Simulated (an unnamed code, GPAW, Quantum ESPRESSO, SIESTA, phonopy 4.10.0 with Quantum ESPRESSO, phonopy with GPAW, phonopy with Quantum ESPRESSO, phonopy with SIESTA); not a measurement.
## KGe3 (Pm-3m): zone-centre modes from displaced atoms

Wanted: relaxed cell and Γ modes of KGe3 (Pm-3m), from more than one program.

Main program and level: Quantum ESPRESSO 7.5; DFT LDA, scalar-relativistic, plane waves, JTH PAW pseudopotentials (first level).

The structure was built from a prototype and need not be the compound's stable phase.

## (1) Starting point

It takes space group Pm-3m (No. 221, cubic). Conventional cell: a = 4.984 Å, b = 4.984 Å, c = 4.984 Å, α = 90.00°, β = 90.00°, γ = 90.00°. Nearest to K lie 12 Ge at 3.52 Å. Nearest to Ge lie 4 K at 3.52 Å and 8 Ge at 3.52 Å. Farther neighbours are not listed.

## (2) A probe with smearing

A cheap run with smearing and empty bands tells whether the crystal has a gap, which sets the smearing width and the k meshes later on.

This step: DFT PBEsol, scalar-relativistic, plane waves, PAW; PAW set soft_1 (unnamed code).

The input, input.yaml:

```yaml
crystal:
  lattice:
    - [4.98448524, 0.0, 0.0]
    - [0.0, 4.98448524, 0.0]
    - [0.0, 0.0, 4.98448524]
  atoms:
    - { symbol: K, position: [0.0, 0.0, 0.0] }
    - { symbol: Ge, position: [0.0, 0.5, 0.5] }
    - { symbol: Ge, position: [0.5, 0.0, 0.5] }
    - { symbol: Ge, position: [0.5, 0.5, 0.0] }
kpoints:
  mp_grid: { grid: [4, 4, 4] }
hamiltonian:
  xc: pbesol
  pseudopotentials: { kind: paw, paw: { folder: soft_1 }, xc_functional: pbe }
scf:
  occupations: { method: gaussian, width: 0.1 }
output:
  forces: true
  stress: true
  eigenvalues: true
```

Started as:

```console
$ dft run input.yaml --threads 4 --pin off --max-ram 9216MiB --backend cpu --events-out ev --progress --plain --runs-dir out
```

Numbers of over 12 decimals in the logs are rounded to 6 here.

Log:

```text
Engine: dft, aarch64-unknown-linux-gnu
Pseudopotentials: kind: paw
Pseudopotential: K, paw, valence charge 9, recommended cutoff 420 eV (normal), soft_1/K.paw
Pseudopotential: Ge, paw, valence charge 14, recommended cutoff 420 eV (normal), soft_1/Ge.paw
Functional definition: PBEsol
  exchange = pbesol_x
  correlation = pbesol_c
Crystal: 4 atoms, lattice volume = 123.840 Å³
Basis set: ecut = 420 eV, 2469 PW (Γ), exchange–correlation on 72×72×72 points (8 copies of the dense FFT grid, shifted against one another)
Bands: 31, of which v1, the nominal top of the filled ones, is band 26 counted from 1 (25 counted from 0)
Symmetry: 48 space group operations
Space group: Pm-3m (ITA 221), of the structure as read, at distance tolerance 5.0e-5 Å
k-points: 10 of 64
Non-local potential: K, projectors of the file, l = 0: 3, l = 1: 2, l = 2: 2
Non-local potential: Ge, projectors of the file, l = 0: 2, l = 1: 2, l = 2: 3, l = 3: 1
[...]
Σ components = -14274.056838   (vs F -14274.056838, Δ=0.00e0)
--- Forces (eV/Å), atoms counted from 1 ---
  atom   1  K     -0.00000000     0.00000000    -0.00000000
  atom   2  Ge     0.00000000     0.00000000     0.00000000
  atom   3  Ge     0.00000000    -0.00000000    -0.00000000
  atom   4  Ge     0.00000000     0.00000000     0.00000000
  max |Σ_I F_I| component: 2.16e-29 eV/Å
--- Stress (GPa, compression-positive) ---
       -7.450790       0.000000       0.000000
        0.000000      -7.450790       0.000000
        0.000000       0.000000      -7.450790
  P = ⅓ Tr σ = -7.4508 GPa (-74.508 kbar)
--- Band table (eV; the first three rows and the last of 10) ---
  k-point 0: bands = [... 22 lower, 3.4436, 3.4436, 3.4436, 6.7478, 6.7478, 6.7478, 8.2845, 8.7804, ... 1 higher]
  k-point 1: bands = [... 22 lower, 3.6621, 3.6621, 3.9892, 5.7666, 6.1170, 6.1170, 7.3460, 8.2880, ... 1 higher]
  k-point 2: bands = [... 22 lower, 3.9921, 3.9921, 4.9402, 5.1480, 5.4580, 5.4580, 5.9241, 8.0145, ... 1 higher]
  k-point 9: bands = [... 22 lower, 1.9851, 3.1383, 3.1383, 3.1383, 8.3963, 9.0040, 9.0040, 9.0040, ... 1 higher]
[key lines of the parts left out:]
SCF converged after 8 iterations
Free energy (F): -14274.056838 eV
Fermi energy:    5.040718 eV
```

Run time: 0.8 s. Hardware: 4 threads of Arm Neoverse V2, shared host; peak memory 0.39 GiB.

Numbers from this step:

- pressure: -7.451 GPa
- volume per atom: 30.96 Å³
- gap on the k-mesh: 0 eV

No gap opens on this mesh, so smearing is kept; the start stands at -7.5 GPa.

## (3) The level's own cell, Quantum ESPRESSO LDA

A level has its own equilibrium cell, which is sought here; levels that aren't relaxed below take the first one's cell. Plane waves with JTH PAW potentials: the basis doesn't move with the atoms and converges with the cutoff.

This step: DFT LDA, scalar-relativistic, plane waves, JTH PAW pseudopotentials (Quantum ESPRESSO 7.5).

The input, relax.py:

```python
import os
import numpy as np
from ase.io import read, write
from ase.calculators.espresso import Espresso, EspressoProfile
from ase.constraints import FixSymmetry
from ase.optimize import BFGS
from ase.filters import FrechetCellFilter

def calculator(label):
    return Espresso(profile=EspressoProfile(command='mpirun -n 4 pw.x -nk 4', pseudo_dir=os.path.abspath('pseudo')), directory=label,
                    pseudopotentials={'K': 'K.upf', 'Ge': 'Ge.upf'}, kpts=(8, 8, 8),
                    input_data=dict(ecutwfc=68.0, ecutrho=340.0, occupations='smearing', smearing='fd', degauss=0.00735, conv_thr=1e-10,
                                    mixing_beta=0.7, electron_maxstep=200, tprnfor=True, tstress=True, disk_io='none'))

atoms = read('POSCAR')
atoms.set_constraint(FixSymmetry(atoms, symprec=1e-3))
atoms.calc = calculator('relax')
opt = BFGS(FrechetCellFilter(atoms), trajectory='relax.traj')
if not opt.run(fmax=0.002, steps=80):
    raise RuntimeError('relaxation not converged')
print('cell', atoms.cell.cellpar().round(4), 'volume per atom', round(atoms.get_volume() / len(atoms), 4))
```

The input, POSCAR:

```
K  Ge
 1.0000000000000000
     4.9844852399999997    0.0000000000000000    0.0000000000000000
     0.0000000000000000    4.9844852399999997    0.0000000000000000
     0.0000000000000000    0.0000000000000000    4.9844852399999997
 K   Ge 
   1   3
Direct
  0.0000000000000000  0.0000000000000000  0.0000000000000000
  0.0000000000000000  0.5000000000000000  0.5000000000000000
  0.5000000000000000  0.0000000000000000  0.5000000000000000
  0.5000000000000000  0.5000000000000000  0.0000000000000000
```

Started as:

```console
$ python relax.py
```

Log:

```text
[clock times left out]
Step          Energy          fmax
BFGS:    0   -14136.296676        1.650366
BFGS:    1   -14136.410818        1.601723
BFGS:    2   -14137.247596        1.174294
BFGS:    3   -14137.761589        0.517941
BFGS:    4   -14137.839586        0.202455
BFGS:    5   -14137.852803        0.020028
BFGS:    6   -14137.852818        0.000152
cell [ 4.3539  4.3539  4.3539 90.     90.     90.    ] volume per atom 20.6335
```

The steps of the relaxation:

```
step  energy less that of the first step (eV)  volume (Å³)
   1                                   0.0000       123.84
   2                                  -0.1141       121.67
   3                                  -0.9509       104.72
   4                                  -1.4649        90.13
   5                                  -1.5429        80.07
   6                                  -1.5561        82.78
   7                                  -1.5561        82.53
```

```csv
cell as run,before,after,change
a (Å),4.984,4.354,-12.7 %
b (Å),4.984,4.354,-12.7 %
c (Å),4.984,4.354,-12.7 %
volume (Å³/atom),30.96,20.63,-33.4 %
```

Final coordinates:

```xyz
4
Lattice="4.3539 0.0000 0.0000 0.0000 4.3539 0.0000 0.0000 0.0000 4.3539" Properties=species:S:1:pos:R:3 pbc="T T T"
K     0.0000    0.0000    0.0000
Ge    0.0000    2.1769    2.1769
Ge    2.1769    0.0000    2.1769
Ge    2.1769    2.1769    0.0000
```

Numbers from this step:

- volume per atom: 20.63 Å³

The cutoff is raised for this step, since the stress converges more slowly than the forces and a low one would shrink the cell.

## (4) Forces on displaced atoms, Quantum ESPRESSO LDA (own cell)

At the zone centre all cells move alike, so single atoms of the unit cell are moved, by 0.02 Å along the few directions that symmetry leaves unlike.

The input, forces.py:

```python
import os
import numpy as np
from ase.io import read, write
from ase.calculators.espresso import Espresso, EspressoProfile
from glob import glob

def calculator(label):
    return Espresso(profile=EspressoProfile(command='mpirun -n 4 pw.x -nk 4', pseudo_dir=os.path.abspath('pseudo')), directory=label,
                    pseudopotentials={'K': 'K.upf', 'Ge': 'Ge.upf'}, kpts=(8, 8, 8),
                    input_data=dict(ecutwfc=50.0, ecutrho=250.0, occupations='smearing', smearing='fd', degauss=0.00735, conv_thr=1e-10,
                                    mixing_beta=0.7, electron_maxstep=200, tprnfor=True, tstress=False, disk_io='none'))

forces = []
for name in sorted(glob('POSCAR-*')):
    atoms = read(name, format='vasp')
    atoms.calc = calculator(name.replace('POSCAR', 'disp'))
    forces.append(atoms.get_forces())
    print(name, 'energy', round(atoms.get_potential_energy(), 6), 'eV  largest force', round(float(abs(forces[-1]).max()), 5), 'eV/A', flush=True)
np.save('forces.npy', np.array(forces))
```

The input, POSCAR:

```
K  Ge
 1.0000000000000000
     4.3538922000000007    0.0000000000000000    0.0000000000000000
     0.0000000000000000    4.3538922000000007    0.0000000000000000
     0.0000000000000000    0.0000000000000000    4.3538922000000007
 K   Ge 
   1   3
Direct
  0.0000000000000000  0.0000000000000000  0.0000000000000000
  0.0000000000000000  0.5000000000000000  0.5000000000000000
  0.5000000000000000  0.0000000000000000  0.5000000000000000
  0.5000000000000000  0.5000000000000000  0.0000000000000000
```

The input, displace.py:

```python
import phonopy
from phonopy.interface.calculator import read_crystal_structure, write_supercells_with_displacements

cell, info = read_crystal_structure('POSCAR', interface_mode='vasp')
ph = phonopy.Phonopy(cell, supercell_matrix=[1, 1, 1], primitive_matrix='P')
ph.generate_displacements(distance=0.02)
write_supercells_with_displacements('vasp', ph.supercell, ph.supercells_with_displacements)
ph.save('phonopy_disp.yaml')
print(len(ph.supercells_with_displacements), 'displaced supercells of', len(ph.supercell), 'atoms')
```

Started as:

```console
$ python displace.py
$ python forces.py
```

Log:

```text
POSCAR-001 energy -14137.84098 eV  largest force 0.11693 eV/A
POSCAR-002 energy -14137.84221 eV  largest force 0.04434 eV/A
```

The largest force components lie between 0.044 and 0.12 eV/Å. The forces are taken at 50 Ry, well under the cutoff of the relaxation, so they carry a larger basis error.

## (5) Force constants by phonopy, Quantum ESPRESSO LDA (own cell)

Forces over shifts give the constants, symmetry fills in the rest, and the drift of the forces is removed so that the acoustic modes vanish at Γ.

The input, phonons.py:

```python
import numpy as np
import phonopy

ph = phonopy.load('phonopy_disp.yaml', produce_fc=False, is_nac=False)
f = np.load('forces.npy')
ph.forces = f - f.mean(axis=1, keepdims=True)
ph.produce_force_constants()
ph.symmetrize_force_constants()
ph.run_qpoints([[0, 0, 0]])
print('THz', np.round(ph.qpoints.frequencies[0], 3))
ph.set_irreps([0, 0, 0], degeneracy_tolerance=0.05)
ph.show_irreps()
```

Started as:

```console
$ python phonons.py
```

Log:

```text
THz [-3.429 -3.429 -3.429 -0.     0.     0.     2.432  2.432  2.432  6.849
  6.849  6.849]

-------------------------------
  Irreducible representations
-------------------------------
q-point: [0. 0. 0.]
Point group: m-3m
Point group at q-point: m-3m

Original rotation matrices:

     1         2         3         4         5         6
 --------  --------  --------  --------  --------  --------
  1  0  0  -1  0  0   0 -1  0   0  1  0  -1  0  0   1  0  0
  0  1  0   0 -1  0   1  0  0  -1  0  0   0 -1  0   0  1  0
  0  0  1   0  0 -1   0  0  1   0  0 -1   0  0  1   0  0 -1

     7         8         9        10        11        12
 --------  --------  --------  --------  --------  --------
  0  1  0   0 -1  0   1  0  0  -1  0  0   0 -1  0   0  1  0
 -1  0  0   1  0  0   0 -1  0   0  1  0  -1  0  0   1  0  0
  0  0  1   0  0 -1   0  0 -1   0  0  1   0  0 -1   0  0  1

    13        14        15        16        17        18
 --------  --------  --------  --------  --------  --------
 -1  0  0   1  0  0   0  1  0   0 -1  0   0  0  1   0  0 -1
  0  1  0   0 -1  0   1  0  0  -1  0  0   1  0  0  -1  0  0
  0  0 -1   0  0  1   0  0 -1   0  0  1   0  1  0   0 -1  0

    19        20        21        22        23        24
 --------  --------  --------  --------  --------  --------
  0  0  1   0  0 -1   0  0  1   0  0 -1   0  0  1   0  0 -1
  0 -1  0   0  1  0  -1  0  0   1  0  0   0  1  0   0 -1  0
  1  0  0  -1  0  0   0 -1  0   0  1  0  -1  0  0   1  0  0

    25        26        27        28        29        30
 --------  --------  --------  --------  --------  --------
  0  0 -1   0  0  1   0  0 -1   0  0  1   0  0 -1   0  0  1
  1  0  0  -1  0  0   0 -1  0   0  1  0  -1  0  0   1  0  0
  0 -1  0   0  1  0  -1  0  0   1  0  0   0  1  0   0 -1  0

    31        32        33        34        35        36
 --------  --------  --------  --------  --------  --------
  0  0 -1   0  0  1   0  1  0   0 -1  0   1  0  0  -1  0  0
[...]
37        38        39        40        41        42
 --------  --------  --------  --------  --------  --------
[...]
43        44        45        46        47        48
 --------  --------  --------  --------  --------  --------
[...]
Transformation matrix:

 1.000  0.000  0.000
 0.000  1.000  0.000
 0.000  0.000  1.000

Rotation matrices after transformation matrix:

     E         i        C4        S4       C4^2       sgh
 --------  --------  --------  --------  --------  --------
[...]
C4        S4       C4^2       sgh       C2        sgd
 --------  --------  --------  --------  --------  --------
[...]
C4^2       sgh       C2        sgd       C3        S6
 --------  --------  --------  --------  --------  --------
[...]
C2        sgd       C3        S6        C4        S4
 --------  --------  --------  --------  --------  --------
[...]
C3        S6        C2        sgd       C3        S6
 --------  --------  --------  --------  --------  --------
[...]
C4        S4        C3        S6        C4        S4
 --------  --------  --------  --------  --------  --------
[...]
0  1  0   0 -1  0   0  0  1   0  0 -1   0  0  1   0  0 -1
  1  0  0  -1  0  0   1  0  0  -1  0  0   0 -1  0   0  1  0

    C3        S6        C2        sgd       C3        S6
 --------  --------  --------  --------  --------  --------
  0 -1  0   0  1  0  -1  0  0   1  0  0   0 -1  0   0  1  0
  0  0  1   0  0 -1   0  0  1   0  0 -1   0  0 -1   0  0  1
 -1  0  0   1  0  0   0  1  0   0 -1  0   1  0  0  -1  0  0

    C2        sgd       C3        S6        C4        S4
 --------  --------  --------  --------  --------  --------
 -1  0  0   1  0  0   0  1  0   0 -1  0   1  0  0  -1  0  0
  0  0 -1   0  0  1   0  0 -1   0  0  1   0  0 -1   0  0  1
  0 -1  0   0  1  0  -1  0  0   1  0  0   0  1  0   0 -1  0

Character table:

  1 (  -3.429): T1u
    ( 3,   0.0) ( 3, 180.0) ( 1,   0.0) ( 1, 180.0) ( 1, 180.0) ( 1,   0.0)
    ( 1,   0.0) ( 1, 180.0) ( 1, 180.0) ( 1,   0.0) ( 1, 180.0) ( 1,   0.0)
    ( 1, 180.0) ( 1,   0.0) ( 1, 180.0) ( 1,   0.0) ( 0,   0.0) ( 0,   0.0)
    ( 1, 180.0) ( 1,   0.0) ( 0,   0.0) ( 0,   0.0) ( 1,   0.0) ( 1, 180.0)
    ( 0,   0.0) ( 0,   0.0) ( 1, 180.0) ( 1,   0.0) ( 0,   0.0) ( 0,   0.0)
    ( 1,   0.0) ( 1, 180.0) ( 0,   0.0) ( 0,   0.0) ( 1,   0.0) ( 1, 180.0)
    ( 0,   0.0) ( 0,   0.0) ( 1, 180.0) ( 1,   0.0) ( 0,   0.0) ( 0,   0.0)
    ( 1, 180.0) ( 1,   0.0) ( 0,   0.0) ( 0,   0.0) ( 1,   0.0) ( 1, 180.0)

  4 (  -0.000): T1u
    ( 3,   0.0) ( 3, 180.0) ( 1,   0.0) ( 1, 180.0) ( 1, 180.0) ( 1,   0.0)
    ( 1,   0.0) ( 1, 180.0) ( 1, 180.0) ( 1,   0.0) ( 1, 180.0) ( 1,   0.0)
    ( 1, 180.0) ( 1,   0.0) ( 1, 180.0) ( 1,   0.0) ( 0,   0.0) ( 0,   0.0)
    ( 1, 180.0) ( 1,   0.0) ( 0,   0.0) ( 0,   0.0) ( 1,   0.0) ( 1, 180.0)
    ( 0,   0.0) ( 0,   0.0) ( 1, 180.0) ( 1,   0.0) ( 0,   0.0) ( 0,   0.0)
    ( 1,   0.0) ( 1, 180.0) ( 0,   0.0) ( 0,   0.0) ( 1,   0.0) ( 1, 180.0)
    ( 0,   0.0) ( 0,   0.0) ( 1, 180.0) ( 1,   0.0) ( 0,   0.0) ( 0,   0.0)
    ( 1, 180.0) ( 1,   0.0) ( 0,   0.0) ( 0,   0.0) ( 1,   0.0) ( 1, 180.0)

  7 (   2.432): T2u
[...]
10 (   6.849): T1u
    ( 3,   0.0) ( 3, 180.0) ( 1,   0.0) ( 1, 180.0) ( 1, 180.0) ( 1,   0.0)
    ( 1,   0.0) ( 1, 180.0) ( 1, 180.0) ( 1,   0.0) ( 1, 180.0) ( 1,   0.0)
    ( 1, 180.0) ( 1,   0.0) ( 1, 180.0) ( 1,   0.0) ( 0,   0.0) ( 0,   0.0)
    ( 1, 180.0) ( 1,   0.0) ( 0,   0.0) ( 0,   0.0) ( 1,   0.0) ( 1, 180.0)
    ( 0,   0.0) ( 0,   0.0) ( 1, 180.0) ( 1,   0.0) ( 0,   0.0) ( 0,   0.0)
    ( 1,   0.0) ( 1, 180.0) ( 0,   0.0) ( 0,   0.0) ( 1,   0.0) ( 1, 180.0)
    ( 0,   0.0) ( 0,   0.0) ( 1, 180.0) ( 1,   0.0) ( 0,   0.0) ( 0,   0.0)
    ( 1, 180.0) ( 1,   0.0) ( 0,   0.0) ( 0,   0.0) ( 1,   0.0) ( 1, 180.0)
```

Worked out from the results:

```
highest optical zone-centre mode (no LO-TO term) : 228.4 cm⁻¹
lowest optical zone-centre mode                  : -114.4 cm⁻¹
```

No LO-TO term; unit eigenvectors of the mass-weighted matrix. Modes at Γ, with each element's share of the kinetic energy (negative means imaginary):

```csv
mode,frequency (cm⁻¹),symmetry,K %,Ge %
1,-114.4,T1u,5,95
2,-114.4,T1u,5,95
3,-114.4,T1u,5,95
4,0.0,T1u,15,85
5,0.0,T1u,15,85
6,0.0,T1u,15,85
7,81.1,T2u,0,100
8,81.1,T2u,0,100
9,81.1,T2u,0,100
10,228.4,T1u,79,21
11,228.4,T1u,79,21
12,228.4,T1u,79,21
```

Displacements in mode 1 (-114.4 cm⁻¹), the largest set to 1:
```
K1   0.01  0.07 -0.38
Ge2 -0.01  0.08 -0.40
Ge3  0.01 -0.20 -0.40
Ge4  0.01  0.08  1.00
```

Displacements in mode 8 (81.1 cm⁻¹), the largest set to 1:
```
K1   0.00  0.00  0.00
Ge2  0.00  1.00  0.81
Ge3  0.31  0.00 -0.81
Ge4 -0.31 -1.00  0.00
```

The lowest optical mode at Γ is imaginary, 114i cm⁻¹.

## (6) Relaxing the cell, GPAW LDA

A level has its own equilibrium cell, which is sought here; levels that aren't relaxed below take the first one's cell. Plane waves don't move with the atoms and converge with the cutoff; the PAW setups add fixed atomic parts.

This step: DFT LDA, scalar-relativistic, plane waves, GPAW PAW setups (GPAW 26.7.0).

The input, relax.py:

```python
import os
import numpy as np
from ase.io import read, write
from gpaw import GPAW, PW, FermiDirac
from ase.constraints import FixSymmetry
from ase.optimize import BFGS
from ase.filters import FrechetCellFilter

def calculator(label):
    return GPAW(mode=PW(650), xc='LDA', kpts={'size': (10, 10, 10), 'gamma': True}, occupations=FermiDirac(0.1),
                convergence={'forces': 1e-4, 'density': 1e-7}, maxiter=200, txt=label + '.txt')

atoms = read('POSCAR')
atoms.set_constraint(FixSymmetry(atoms, symprec=1e-3))
atoms.calc = calculator('relax')
opt = BFGS(FrechetCellFilter(atoms), trajectory='relax.traj')
if not opt.run(fmax=0.002, steps=80):
    raise RuntimeError('relaxation not converged')
print('cell', atoms.cell.cellpar().round(4), 'volume per atom', round(atoms.get_volume() / len(atoms), 4))
```

POSCAR is that of step 4.

Started as:

```console
$ mpirun -n 4 gpaw python relax.py
```

Log:

```text
[clock times left out]
Step          Energy          fmax
BFGS:    0      -15.959695        0.066065
BFGS:    1      -15.959865        0.061590
BFGS:    2      -15.960918        0.000783
cell [ 4.3388  4.3388  4.3388 90.     90.     90.    ] volume per atom 20.419
cell [ 4.3388  4.3388  4.3388 90.     90.     90.    ] volume per atom 20.419
cell [ 4.3388  4.3388  4.3388 90.     90.     90.    ] volume per atom 20.419
cell [ 4.3388  4.3388  4.3388 90.     90.     90.    ] volume per atom 20.419
```

The steps of the relaxation:

```csv
step,energy less that of the first step (eV),volume (Å³)
1,0.0000,82.53
2,-0.0002,82.48
3,-0.0012,81.68
```

| conventional cell, symmetrised | before | after | change |
| --- | --- | --- | --- |
| a (Å) | 4.354 | 4.339 | -0.3 % |
| b (Å) | 4.354 | 4.339 | -0.3 % |
| c (Å) | 4.354 | 4.339 | -0.3 % |
| volume (Å³/atom) | 20.63 | 20.42 | -1.0 % |

The relaxed structure:

```xyz
4
Lattice="4.3388 0.0000 0.0000 0.0000 4.3388 0.0000 0.0000 0.0000 4.3388" Properties=species:S:1:pos:R:3 pbc="T T T"
K     0.0000    0.0000    0.0000
Ge    0.0000    2.1694    2.1694
Ge    2.1694    0.0000    2.1694
Ge    2.1694    2.1694    0.0000
```

Numbers from this step:

- volume per atom: 20.42 Å³

Its volume is 1.0 % below that of the first level. The cutoff is raised for this step, since the stress converges more slowly than the forces and a low one would shrink the cell.

(Continued in part 2 of 2.)

[Host names and launcher messages were left out of these logs when they were recorded.]

[Logs are printed without paths, hosts, clocks, repeated set-up lines and the standing remarks that a program may print on its own settings, such as how far it seeks lower states.]

[Hosts, paths, dates, database ids (printed as entryN), source tags and the programs' standing remarks are cut or masked in the printed files.]
